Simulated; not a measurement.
## BiSb (model cell, started as NiAs type): phonon inputs changed

Wanted: the effect of changed and faulty phonon settings on BiSb (model cell, started as NiAs type).

Program: an electronic-structure code. Level of theory: DFT PBEsol, scalar-relativistic, plane waves, PAW. Results are calculated unless marked as measured.

Most raw output is cut from this account.

The structure was built from a prototype and need not be the compound's stable phase.

## (1) Set-up

Symmetry: P6_3/mmc, No. 194, hexagonal system. The conventional cell has a = 4.284 Å, b = 4.284 Å, c = 7.886 Å, α = 90.00°, β = 90.00°, γ = 120.00°. Sb has 6 Bi at 3.16 Å nearest. Bi has 6 Sb at 3.16 Å nearest. Farther neighbours are not listed.

## (2) Modes at Γ

The cell comes from relaxations at this level that are not shown. The zone centre comes first: it holds the modes that light can see, as far as symmetry allows. No field response is asked, since the mesh shows no gap.

Contents of input.yaml:

```yaml
crystal:
  lattice:
    - [4.2838956077, 0.0, 0.0]
    - [-2.1419478039, 3.7099624234, 0.0]
    - [0.0, 0.0, 7.8863378736]
  atoms:
    - { symbol: Sb, position: [0.0, 0.0, 0.0] }
    - { symbol: Sb, position: [0.0, 0.0, 0.5] }
    - { symbol: Bi, position: [0.3333333333, 0.6666666667, 0.25] }
    - { symbol: Bi, position: [0.6666666667, 0.3333333333, 0.75] }
kpoints:
  mp_grid: { grid: [12, 12, 6] }
hamiltonian:
  xc: pbesol
scf:
  occupations: { method: methfessel_paxton, width: 0.15 }
output:
  eigenvalues: true
phonons:
  method: dfpt
```

On the command line:

```console
$ dft run input.yaml --threads 4 --pin off --max-ram 7168MiB --backend cpu --events-out ev --progress --plain --runs-dir out
```

Wall time 4.9 min (4 threads of Arm Neoverse N1, shared host); peak memory 3.7 GiB; 18 min of CPU time.

Numbers from this step:

- volume per atom: 31.33 Å³
- gap on the k-mesh: 0 eV
- sum-rule residual before enforcement: 7.96e-5 eV/Å²
- point group: 6/mmm
- highest optical mode at the zone centre (no LO-TO term): 125.2 cm⁻¹
- lowest optical zone-centre mode: -85.07 cm⁻¹

Patterns of degenerate modes are one choice out of their space. Modes at Γ, with each element's share of the kinetic energy (negative means imaginary):

```
mode  frequency (cm⁻¹)  symmetry  Sb %  Bi %
   1             -85.1       A2u    63    37
   2               0.0  acoustic    37    63
   3               0.0  acoustic    37    63
   4               0.0  acoustic    37    63
   5              67.5       E2u   100     0
   6              67.5       E2u   100     0
   7              70.7       E2g     0   100
   8              70.7       E2g     0   100
   9              89.2       E1u    63    37
  10              89.2       E1u    63    37
  11              92.0       B1g     0   100
  12             125.2       B2u   100     0
```

Displacements in mode 1 (-85.1 cm⁻¹), the largest set to 1:
```
Sb1  0.00  0.00  1.00
Sb2  0.00  0.00  1.00
Bi3  0.00  0.00 -0.58
Bi4  0.00  0.00 -0.58
```

Displacements in mode 12 (125.2 cm⁻¹), the largest set to 1:
```
Sb1  0.00  0.00 -1.00
Sb2  0.00  0.00  1.00
Bi3  0.00  0.00  0.00
Bi4  0.00  0.00  0.00
```

Before it was imposed, the acoustic sum rule was missed by 8.0e-5 eV/Å². Small misses are needed for a sound result but don't prove that mesh and cutoff are converged. The lowest optical mode is imaginary, 85.1i cm⁻¹, so the energy falls along it.

## (3) The dispersion

The mesh has a single point along some directions, so zone-edge points there are not solved. Linear response on a 2×2×1 q mesh gives force constants as far as a supercell of that size would.

Changes to input.yaml since step 2:

```diff
@@ -20 +20,9 @@
   method: dfpt
+  qmesh: [2, 2, 1]
+  temperatures: { t_max: 1000, t_step: 50 }
+  qpath:
+    path:
+      - [[0.0, 0.0, 0.0], [0.5, 0.0, 0.0], [0.33333333, 0.33333333, 0.0], [0.0, 0.0, 0.0], [0.0, 0.0, 0.5], [0.5, 0.0, 0.5], [0.33333333, 0.33333333, 0.5], [0.0, 0.0, 0.5]]
+      - [[0.5, 0.0, 0.5], [0.5, 0.0, 0.0]]
+      - [[0.33333333, 0.33333333, 0.5], [0.33333333, 0.33333333, 0.0]]
+    npoints: 10
```

It took 8.3 min on 4 threads; peak memory 2.9 GiB.

Numbers from this step:

| Item | Value |
| --- | --- |
| sum-rule residual before enforcement | 6.49e-5 eV/Å² |
| lowest mode on the q mesh (acoustic modes at Γ apart) | -85.07 cm⁻¹ |
| highest frequency at a solved wavevector (no LO-TO term at Γ) | 125.2 cm⁻¹ |

Frequencies (cm⁻¹) solved at each irreducible wavevector; negative means imaginary. Frequencies by wavevector, by row:

```
q in reciprocal lattice units  star  mode 1  mode 2  mode 3  mode 4  mode 10  mode 11  mode 12
                        0 0 0     1   -85.1       0       0       0     89.2       92    125.2
                     0 -0.5 0     3   -19.9     4.2    22.9    27.6     93.1     95.4    117.9
```

Symmetry leaves 2 wavevectors to solve. The lowest mode among them, the acoustic zeros apart, lies at Γ and is imaginary, 85.1i cm⁻¹, so the energy falls along it.

## (4) Test: a smaller cell

The change under test: a smaller cell. A smaller cell should stiffen most modes. Against the base run the input also has a cap on SCF iterations.

Changes to input.yaml since step 3:

```diff
@@ -2,5 +2,5 @@
   lattice:
-    - [4.2838956077, 0.0, 0.0]
-    - [-2.1419478039, 3.7099624234, 0.0]
-    - [0.0, 0.0, 7.8863378736]
+    - [4.0697008273, 0.0, 0.0]
+    - [-2.0348504137, 3.5244643022, 0.0]
+    - [0.0, 0.0, 7.4920209799]
   atoms:
@@ -16,2 +16,3 @@
   occupations: { method: methfessel_paxton, width: 0.15 }
+  max_iter: 80
 output:
```

It took 4.8 min on 4 threads; peak memory 2.6 GiB.

The run was cut off at the time limit after its SCF cycle had converged; no result of it is taken.

The program's message: “Warning: RAYON”

The fault put into the input: a cell 5 % too short on each side.

## (5) Test: a typed displacement of 0.03 Å

The change under test: a typed displacement of 0.03 Å. A short step drowns in force noise and a long one picks up anharmonic terms. Against the base run the input also has finite displacements, to which this key belongs, in place of linear response, in the unit cell.

Contents of input.yaml:

```yaml
crystal:
  lattice:
    - [4.2838956077, 0.0, 0.0]
    - [-2.1419478039, 3.7099624234, 0.0]
    - [0.0, 0.0, 7.8863378736]
  atoms:
    - { symbol: Sb, position: [0.0, 0.0, 0.0] }
    - { symbol: Sb, position: [0.0, 0.0, 0.5] }
    - { symbol: Bi, position: [0.3333333333, 0.6666666667, 0.25] }
    - { symbol: Bi, position: [0.6666666667, 0.3333333333, 0.75] }
kpoints:
  mp_grid: { grid: [12, 12, 6] }
hamiltonian:
  xc: pbesol
scf:
  occupations: { method: methfessel_paxton, width: 0.15 }
output:
  eigenvalues: true
phonons:
  method: fd
  supercell: [1, 1, 1]
  amplitude: 0.03
```

The job ended after 1.7 min (4 threads; peak memory 1.2 GiB).

The run was cut off at the time limit after its SCF cycle had converged; no result of it is taken.

The program's message: “Warning: RAYON”

## (6) Test: a typed displacement of 0.01 Å

The change under test: a typed displacement of 0.01 Å. A short step drowns in force noise and a long one picks up anharmonic terms. Against the base run the input also has finite displacements, to which this key belongs, in place of linear response, in the unit cell.

Changes to input.yaml since step 5:

```diff
@@ -21,2 +21,2 @@
   supercell: [1, 1, 1]
-  amplitude: 0.03
+  amplitude: 0.01
```

Run time: 1.8 min. Hardware: 4 threads; peak memory 1.2 GiB.

The run was cut off at the time limit after its SCF cycle had converged; no result of it is taken.

The program's message: “Warning: RAYON”

## (7) Summary of results

| Quantity | Value |
| --- | --- |
| highest optical mode at the zone centre (no LO-TO term), base | 125 cm⁻¹ |
| lowest optical zone-centre mode, base | -85.1 cm⁻¹ |

What this shows: With a smaller cell the run was stopped at its time limit after 289 s, which says nothing on the setting. With a typed displacement of 0.03 Å the run was stopped at its time limit after 104 s, which says nothing on the setting. With a typed displacement of 0.01 Å the run was stopped at its time limit after 105 s, which says nothing on the setting. The base run itself has imaginary modes: it ran to its end, but the structure is not a minimum. The q mesh is too sparse to interpolate, so only the solved wavevectors are given. With no gap, or one that is small against the smearing, the frequencies hang on the k mesh and the smearing, most of all near Kohn anomalies. Spin-orbit coupling is left out, which can matter for the heavy elements here. The starting cell was built on a prototype and not taken from a measurement, so the phase need not exist. These are harmonic frequencies at zero temperature: anharmonic shifts, linewidths and thermal expansion are left out.

[Logs are printed without paths, hosts, clocks, repeated set-up lines and the standing remarks that a program may print on its own settings, such as how far it seeks lower states.]

[Hosts, paths, dates, database ids (printed as entryN), source tags and the programs' standing remarks are cut or masked in the printed files.]
